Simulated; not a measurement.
# Photoemission of amorphous ZrO2, part 4 of 7

How wide do site differences make the core lines of amorphous ZrO2?

DFT, LDA, plane-wave PAW, scalar-relativistic; PAW set soft_1.

So far. Step 4 (Dynamics at 1925 K): Beyond half the shortest lattice vector, 3.9 Å, g(r) counts periodic images.

### Step 5. Dynamics at 300 K

A short run with the thermostat set to 300 K, starting from rest and too brief to equilibrate, lets it settle further; the cutoff and mesh are cut down, since only a plausible structure is wanted.

input.yaml

```yaml
crystal:
  lattice:
    - [7.7870889383, 0.0, 0.0]
    - [0.0, 7.7870889383, 0.0]
    - [0.0, 0.0, 7.7870889383]
  atoms:
    - { symbol: Zr, position: [0.4968554485, 0.7017113653, 0.8211258926] }
    - { symbol: Zr, position: [0.2379061974, -0.0318154049, 0.5521679717] }
    - { symbol: Zr, position: [0.0992717648, 1.3409247675, 0.8631070042] }
    - { symbol: Zr, position: [0.7174510602, 0.9852653784, 0.0776632087] }
    - { symbol: Zr, position: [0.3942601995, 0.2400109065, 0.2123732487] }
    - { symbol: Zr, position: [0.0499613759, 0.3415852909, 0.4794065374] }
    - { symbol: Zr, position: [0.5613396535, 0.3021484546, 0.7386979874] }
    - { symbol: Zr, position: [0.9755598937, 0.7379759236, 0.8089255081] }
    - { symbol: Zr, position: [0.7151240387, -0.0010850809, 0.5058275388] }
    - { symbol: Zr, position: [0.7483972569, 0.4241908848, 0.084187677] }
    - { symbol: Zr, position: [0.4384414913, 0.6004330079, 0.3822920579] }
    - { symbol: Zr, position: [0.0047126396, 0.6986857344, 0.2836267212] }
    - { symbol: O, position: [-0.0379598608, 0.8443800629, 1.0732923928] }
    - { symbol: O, position: [0.7416641658, 0.9044553323, 0.7696643853] }
    - { symbol: O, position: [0.0244884926, 0.5178830069, 0.6735392578] }
    - { symbol: O, position: [0.5864975584, 0.2068795798, 0.990104547] }
    - { symbol: O, position: [0.1332183856, 0.1655642415, 0.6904436732] }
    - { symbol: O, position: [0.5089814543, 0.4665060402, 1.1863927817] }
    - { symbol: O, position: [0.5575332954, 0.4537094875, 0.5325160432] }
    - { symbol: O, position: [0.6404324243, 0.1450055407, 0.2778626964] }
    - { symbol: O, position: [0.2554489113, 0.2302578627, -0.0008688129] }
    - { symbol: O, position: [0.8935915611, 0.478544663, 0.3364430666] }
    - { symbol: O, position: [-0.0165918966, 0.5732712228, -0.0016876094] }
    - { symbol: O, position: [-0.1007477207, 0.2210033641, 0.9773530925] }
    - { symbol: O, position: [0.4977790814, 0.1313745759, 0.5971411554] }
    - { symbol: O, position: [-0.1904735439, 0.2241341685, 0.5698532072] }
    - { symbol: O, position: [-0.0254234892, 0.8982525579, 0.5269357402] }
    - { symbol: O, position: [0.670737337, 0.5379236847, 0.8549152877] }
    - { symbol: O, position: [1.2143104159, 0.1510619009, 1.3573407544] }
    - { symbol: O, position: [0.2151231182, 0.8069495835, 0.3401060272] }
    - { symbol: O, position: [0.3408822062, 0.4991504378, -0.2335140968] }
    - { symbol: O, position: [0.2221941565, 0.4720604351, 0.3387586993] }
    - { symbol: O, position: [0.5022228943, 0.859311645, 0.0146849865] }
    - { symbol: O, position: [0.4638861647, 0.8210387799, 0.544657619] }
    - { symbol: O, position: [0.1947408362, 0.8231002252, 0.7589884311] }
    - { symbol: O, position: [0.7185556627, 0.7857595592, 0.3044931085] }
kpoints:
  mp_grid: { grid: [1, 1, 1] }
scf:
  occupations: { method: fermi_dirac, width: 0.1 }
  n_extra_bands: 24
hamiltonian:
  xc: lda
  pseudopotentials: { kind: paw, paw: { folder: soft_1 }, xc_functional: pbe }
output:
  forces: true
basis:
  ecutwfc: 320
md:
  timestep: 1.5
  n_steps: 264
  ensemble: nvt_langevin
  temperature: 300
  seed: 1
```

Launch:

```console
$ dft run input.yaml --threads 8 --pin off --max-ram 23552MiB --backend cpu --events-out ev --progress --plain --runs-dir out
```

Numbers of over 12 decimals in the logs are rounded to 6 here.

What it wrote:

```text
[...]
Crystal: 36 atoms, lattice volume = 472.199 Å³
Basis set: ecut = 320 eV, 6187 PW (Γ)
Bands: 168, of which v1, the nominal top of the filled ones, is band 144 counted from 1 (143 counted from 0)
Symmetry: 1 space group operations
k-points: 1
[...]
SCF iter   1: F=—  HF=-62309.417315 eV  |F-HF|=—  |Δ(HF+E_count)|=         —  Δρ=5.90e-2  dr2=1.76e1  ethr=3.10e-3  ⟨swp⟩=5.0  Hψ=575  notcnv=0
[...]
SCF iter  14: F=-62303.716599 eV  HF=-62303.716599 eV  |F-HF|=2.40e-10  |Δ(HF+E_count)|=   5.23e-9  Δρ=6.91e-7  dr2=2.65e-9  ethr=1.25e-11  ⟨swp⟩=4.0  Hψ=484  notcnv=0
SCF 1 converged in 14 iterations: F = -62303.716599 eV  dr2 = 2.65e-9
[...]
md step     0: t =     0.00 fs  T =     0.0 K  F+E_penalty+E_count = -62303.71659916 eV  E_kin = 0.000000 eV  (14 SCF iters)
[...]
SCF iter   6: F=-62303.820769 eV  HF=-62303.820769 eV  |F-HF|=1.48e-8  |Δ(HF+E_count)|=   2.51e-8  Δρ=2.66e-6  dr2=3.50e-8  ethr=1.25e-11  ⟨swp⟩=4.0  Hψ=556  notcnv=0
SCF 2 converged in 6 iterations: F = -62303.820769 eV  dr2 = 3.50e-8
md step     1: t =     1.50 fs  T =    30.9 K  F+E_penalty+E_count = -62303.82076941 eV  E_kin = 0.143619 eV  (6 SCF iters)
[...]
SCF iter   7: F=-62304.123480 eV  HF=-62304.123480 eV  |F-HF|=3.73e-9  |Δ(HF+E_count)|=   1.74e-8  Δρ=2.04e-6  dr2=2.60e-8  ethr=1.25e-11  ⟨swp⟩=3.0  Hψ=661  notcnv=0
SCF 3 converged in 7 iterations: F = -62304.123480 eV  dr2 = 2.60e-8
md step     2: t =     3.00 fs  T =   109.0 K  F+E_penalty+E_count = -62304.12348001 eV  E_kin = 0.507080 eV  (7 SCF iters)
[... from here on, the SCF cycles and remarks between the steps are left out ...]
md step     3: t =     4.50 fs  T =   203.1 K  F+E_penalty+E_count = -62304.57792651 eV  E_kin = 0.945284 eV  (8 SCF iters)
md step     4: t =     6.00 fs  T =   314.1 K  F+E_penalty+E_count = -62305.11935137 eV  E_kin = 1.461480 eV  (8 SCF iters)
md step     5: t =     7.50 fs  T =   443.7 K  F+E_penalty+E_count = -62305.69014186 eV  E_kin = 2.064740 eV  (6 SCF iters)
md step     6: t =     9.00 fs  T =   530.7 K  F+E_penalty+E_count = -62306.22987196 eV  E_kin = 2.469365 eV  (6 SCF iters)
md step     7: t =    10.50 fs  T =   618.8 K  F+E_penalty+E_count = -62306.69622006 eV  E_kin = 2.879437 eV  (5 SCF iters)
md step     8: t =    12.00 fs  T =   712.3 K  F+E_penalty+E_count = -62307.07281050 eV  E_kin = 3.314549 eV  (6 SCF iters)
md step     9: t =    13.50 fs  T =   739.4 K  F+E_penalty+E_count = -62307.34457405 eV  E_kin = 3.440740 eV  (6 SCF iters)
md step    10: t =    15.00 fs  T =   752.9 K  F+E_penalty+E_count = -62307.51060637 eV  E_kin = 3.503302 eV  (9 SCF iters)
md step    11: t =    16.50 fs  T =   740.9 K  F+E_penalty+E_count = -62307.58552159 eV  E_kin = 3.447743 eV  (6 SCF iters)
md step    12: t =    18.00 fs  T =   738.9 K  F+E_penalty+E_count = -62307.58755749 eV  E_kin = 3.438318 eV  (7 SCF iters)
md step    13: t =    19.50 fs  T =   708.3 K  F+E_penalty+E_count = -62307.54888026 eV  E_kin = 3.296191 eV  (6 SCF iters)
md step    14: t =    21.00 fs  T =   700.3 K  F+E_penalty+E_count = -62307.50409947 eV  E_kin = 3.258864 eV  (6 SCF iters)
md step    15: t =    22.50 fs  T =   690.3 K  F+E_penalty+E_count = -62307.47457625 eV  E_kin = 3.211985 eV  (6 SCF iters)
md step    16: t =    24.00 fs  T =   682.2 K  F+E_penalty+E_count = -62307.47289227 eV  E_kin = 3.174539 eV  (6 SCF iters)
md step    17: t =    25.50 fs  T =   666.4 K  F+E_penalty+E_count = -62307.49509517 eV  E_kin = 3.101112 eV  (5 SCF iters)
md step    18: t =    27.00 fs  T =   663.9 K  F+E_penalty+E_count = -62307.55174028 eV  E_kin = 3.089375 eV  (6 SCF iters)
md step    19: t =    28.50 fs  T =   655.6 K  F+E_penalty+E_count = -62307.63284536 eV  E_kin = 3.050832 eV  (6 SCF iters)
md step    20: t =    30.00 fs  T =   625.6 K  F+E_penalty+E_count = -62307.72141787 eV  E_kin = 2.910936 eV  (8 SCF iters)
md step    21: t =    31.50 fs  T =   622.9 K  F+E_penalty+E_count = -62307.81262244 eV  E_kin = 2.898692 eV  (6 SCF iters)
md step    22: t =    33.00 fs  T =   632.5 K  F+E_penalty+E_count = -62307.90100114 eV  E_kin = 2.943240 eV  (6 SCF iters)
md step    23: t =    34.50 fs  T =   625.8 K  F+E_penalty+E_count = -62307.98882630 eV  E_kin = 2.912073 eV  (6 SCF iters)
md step    24: t =    36.00 fs  T =   631.2 K  F+E_penalty+E_count = -62308.07126635 eV  E_kin = 2.937362 eV  (6 SCF iters)
md step    25: t =    37.50 fs  T =   636.1 K  F+E_penalty+E_count = -62308.14858777 eV  E_kin = 2.960232 eV  (6 SCF iters)
md step    26: t =    39.00 fs  T =   657.8 K  F+E_penalty+E_count = -62308.22925120 eV  E_kin = 3.061098 eV  (6 SCF iters)
md step    27: t =    40.50 fs  T =   679.1 K  F+E_penalty+E_count = -62308.30935887 eV  E_kin = 3.160038 eV  (5 SCF iters)
md step    28: t =    42.00 fs  T =   712.9 K  F+E_penalty+E_count = -62308.37986566 eV  E_kin = 3.317543 eV  (6 SCF iters)
md step    29: t =    43.50 fs  T =   722.9 K  F+E_penalty+E_count = -62308.43324429 eV  E_kin = 3.364068 eV  (6 SCF iters)
md step    30: t =    45.00 fs  T =   702.4 K  F+E_penalty+E_count = -62308.46951031 eV  E_kin = 3.268343 eV  (8 SCF iters)
md step    31: t =    46.50 fs  T =   673.7 K  F+E_penalty+E_count = -62308.48963731 eV  E_kin = 3.135192 eV  (6 SCF iters)
md step    32: t =    48.00 fs  T =   668.5 K  F+E_penalty+E_count = -62308.48737923 eV  E_kin = 3.110845 eV  (5 SCF iters)
md step    33: t =    49.50 fs  T =   649.2 K  F+E_penalty+E_count = -62308.47712837 eV  E_kin = 3.020763 eV  (6 SCF iters)
md step    34: t =    51.00 fs  T =   658.4 K  F+E_penalty+E_count = -62308.47498360 eV  E_kin = 3.063894 eV  (6 SCF iters)
md step    35: t =    52.50 fs  T =   635.3 K  F+E_penalty+E_count = -62308.47184211 eV  E_kin = 2.956104 eV  (5 SCF iters)
md step    36: t =    54.00 fs  T =   616.5 K  F+E_penalty+E_count = -62308.47125895 eV  E_kin = 2.868746 eV  (6 SCF iters)
md step    37: t =    55.50 fs  T =   603.3 K  F+E_penalty+E_count = -62308.48371949 eV  E_kin = 2.807366 eV  (6 SCF iters)
md step    38: t =    57.00 fs  T =   594.3 K  F+E_penalty+E_count = -62308.51833838 eV  E_kin = 2.765401 eV  (6 SCF iters)
md step    39: t =    58.50 fs  T =   608.1 K  F+E_penalty+E_count = -62308.56343749 eV  E_kin = 2.829511 eV  (6 SCF iters)
[...]
md step    71: t =   106.50 fs  T =   518.0 K  F+E_penalty+E_count = -62309.39066387 eV  E_kin = 2.410440 eV  (5 SCF iters)
md step    72: t =   108.00 fs  T =   510.1 K  F+E_penalty+E_count = -62309.38175383 eV  E_kin = 2.373526 eV  (6 SCF iters)
md step    73: t =   109.50 fs  T =   485.2 K  F+E_penalty+E_count = -62309.35947914 eV  E_kin = 2.257985 eV  (6 SCF iters)
md step    74: t =   111.00 fs  T =   471.8 K  F+E_penalty+E_count = -62309.32180600 eV  E_kin = 2.195653 eV  (6 SCF iters)
md step    75: t =   112.50 fs  T =   455.3 K  F+E_penalty+E_count = -62309.28014573 eV  E_kin = 2.118675 eV  (5 SCF iters)
md step    76: t =   114.00 fs  T =   442.7 K  F+E_penalty+E_count = -62309.24316492 eV  E_kin = 2.060077 eV  (6 SCF iters)
md step    77: t =   115.50 fs  T =   432.2 K  F+E_penalty+E_count = -62309.21632532 eV  E_kin = 2.011333 eV  (6 SCF iters)
md step    78: t =   117.00 fs  T =   423.2 K  F+E_penalty+E_count = -62309.20457926 eV  E_kin = 1.969466 eV  (5 SCF iters)
md step    79: t =   118.50 fs  T =   434.6 K  F+E_penalty+E_count = -62309.20037799 eV  E_kin = 2.022210 eV  (6 SCF iters)
md step    80: t =   120.00 fs  T =   428.5 K  F+E_penalty+E_count = -62309.19335788 eV  E_kin = 1.994140 eV  (8 SCF iters)
md step    81: t =   121.50 fs  T =   424.9 K  F+E_penalty+E_count = -62309.18213553 eV  E_kin = 1.977183 eV  (6 SCF iters)
SCF iter   1: F=—  HF=-62309.175604 eV  |F-HF|=—  |Δ(HF+E_count)|=         —  Δρ=1.57e-4  dr2=1.10e-4  ethr=3.52e-7  ⟨swp⟩=3.0  Hψ=461  notcnv=0  defer=2
[...]
SCF iter   6: F=-62309.175550 eV  HF=-62309.175550 eV  |F-HF|=1.41e-8  |Δ(HF+E_count)|=   1.82e-9  Δρ=2.10e-6  dr2=1.96e-8  ethr=1.25e-11  ⟨swp⟩=4.0  Hψ=521  notcnv=0
SCF 83 converged in 6 iterations: F = -62309.175550 eV  dr2 = 1.96e-8
md step    82: t =   123.00 fs  T =   436.4 K  F+E_penalty+E_count = -62309.17555036 eV  E_kin = 2.030949 eV  (6 SCF iters)
SCF iter   1: F=—  HF=-62309.171522 eV  |F-HF|=—  |Δ(HF+E_count)|=         —  Δρ=1.47e-4  dr2=9.16e-5  ethr=3.82e-7  ⟨swp⟩=4.0  Hψ=456  notcnv=0  defer=2
[...]
SCF iter   4: F=—  HF=-62309.171484 eV  |F-HF|=—
```

Run time: 2.6 min. Hardware: 8 threads of Intel Xeon 6975P-C (Granite Rapids), shared host; peak memory 0.56 GiB; 14 min of CPU time.

The trajectory, sampled:

```csv
time (fs),T (K),potential (meV/atom)
0.0,0,0.0
27.0,664,-106.5
52.5,635,-132.1
79.5,490,-140.5
105.0,516,-157.5
132.0,403,-151.1
159.0,383,-170.4
184.5,368,-169.5
211.5,418,-180.6
237.0,452,-187.0
264.0,363,-182.8
291.0,339,-192.3
316.5,266,-190.8
343.5,318,-196.7
369.0,287,-192.3
396.0,199,-180.7
```

Mean square displacement at the end: Zr 0.24 Å², O 0.23 Å².

Positions (Å) and forces (eV/Å) at 396.0 fs:

```xyz
36
Lattice="7.787 0.000 0.000 0.000 7.787 0.000 0.000 0.000 7.787" Properties=species:S:1:pos:R:3:forces:R:3 pbc="T T T"
Zr    3.428    5.499    6.090    0.346   -1.280    0.677
Zr    1.362   -0.369    4.444    0.631   -0.074   -0.820
Zr    1.111   10.288    7.206   -0.475    0.013   -1.375
Zr    5.304    7.549    0.181   -0.384    0.509    1.140
Zr    3.118    2.038    2.274   -0.963   -0.872   -1.167
Zr    0.227    2.571    3.823    0.623    0.740   -0.203
Zr    4.596    2.620    5.314   -0.576    0.968    2.287
Zr    7.207    5.446    6.167   -0.362   -0.673    1.041
Zr    5.354   -0.144    3.972   -0.233   -1.387   -0.823
Zr    5.922    2.955    0.640    0.786   -0.116   -1.421
Zr    3.448    5.201    2.609   -0.934    0.105    0.175
Zr   -0.201    5.572    1.892   -0.559   -0.727   -0.521
O    -0.681    6.567    7.982   -0.843    0.107   -0.847
O     5.222    6.740    5.934    1.058    0.611   -0.311
O     0.181    3.760    5.395   -0.536   -0.139    0.073
O     4.825    1.660    7.110    0.461   -0.768   -0.579
O     1.047    1.272    5.526   -0.147   -0.054   -0.056
O     4.283    3.700    9.362   -1.422   -0.470    0.689
O     4.304    4.324    4.272    0.271    0.886   -0.064
O     4.980    1.061    1.872   -0.640    0.269   -0.063
O     2.346    1.528    0.488    0.893    0.538    1.783
O     7.018    3.645    2.332   -0.318    0.304    1.256
O     0.153    4.242    0.168   -0.133   -0.077   -0.043
O    -0.519    1.545    8.092    0.016    0.579   -0.530
O     3.714    1.245    4.159    0.061    0.953   -0.014
O    -1.512    1.576    4.363   -0.425    0.264    0.331
O    -0.490    6.500    4.329   -0.211    0.662   -0.356
O     5.480    4.189    6.730    0.908   -0.179   -0.048
O     8.956    1.057   10.725    0.761   -0.048    0.120
O     1.552    6.111    2.549    0.373    0.167   -0.116
O     2.867    3.541   -1.501    0.094    0.007   -0.073
O     1.997    3.638    3.063    0.954   -0.642   -0.713
O     3.694    6.238    0.198    0.856    0.275    0.462
O     3.328    6.699    4.218    0.522   -0.800   -0.098
O     1.448    6.043    6.052    0.402    0.553   -0.503
O     5.655    6.425    2.266   -0.854   -0.205    0.709
```

From the last frames. The pair distribution g(r) by r; read off at these points:

```csv
r (Å),O–O,O–Zr,Zr–Zr
0.03,0,0,0
0.24,0,0,0
0.37,0,0,0
0.58,0,0,0
0.78,0,0,0
0.99,0,0,0
1.12,0,0,0
1.33,0,0,0
1.53,0,0,0
1.74,0,0,0
1.87,0,0.273,0
2.08,0,7.92,0
2.28,0,2.02,0
2.42,0.450,0.900,0
2.62,3.10,0.417,0
2.83,1.92,0.180,0
2.96,2.26,0,0
3.03,1.38,0,0
3.17,1.45,0.119,2.19
3.37,1.16,0.126,3.87
3.51,0.952,0.311,3.58
3.58,0.767,0.337,2.84
3.71,0.521,0.833,2.22
3.92,0.967,1.03,1.87
3.99,1.28,1.43,2.41
4.12,1.30,0.577,0.451
4.33,1.07,1.51,1.23
4.46,0.433,1.41,0.769
4.67,0.824,1.52,1.01
4.87,0.444,1.18,0.968
5.08,0.780,0.567,0.892
5.21,1.07,0.802,1.34
5.42,1.64,0.791,1.21
```

Beyond half the shortest lattice vector, 3.9 Å, g(r) counts periodic images.

This step gave:

```
free energy       : -62310.2214 eV
Fermi energy      : 10.21 eV
gap by band count : 3.278 eV
```

(Continued in part 5 of 7.)

[Logs are printed without paths, hosts, clocks, repeated set-up lines and the standing remarks that a program may print on its own settings, such as how far it seeks lower states.]

[Hosts, paths, dates, database ids (printed as entryN), source tags and the programs' standing remarks are cut or masked in the printed files.]

[Maps of the electrostatic potential energy from the program leave out the sawtooth potential of an applied field or a dipole correction, so their vacuum need not be flat; work functions include it.]
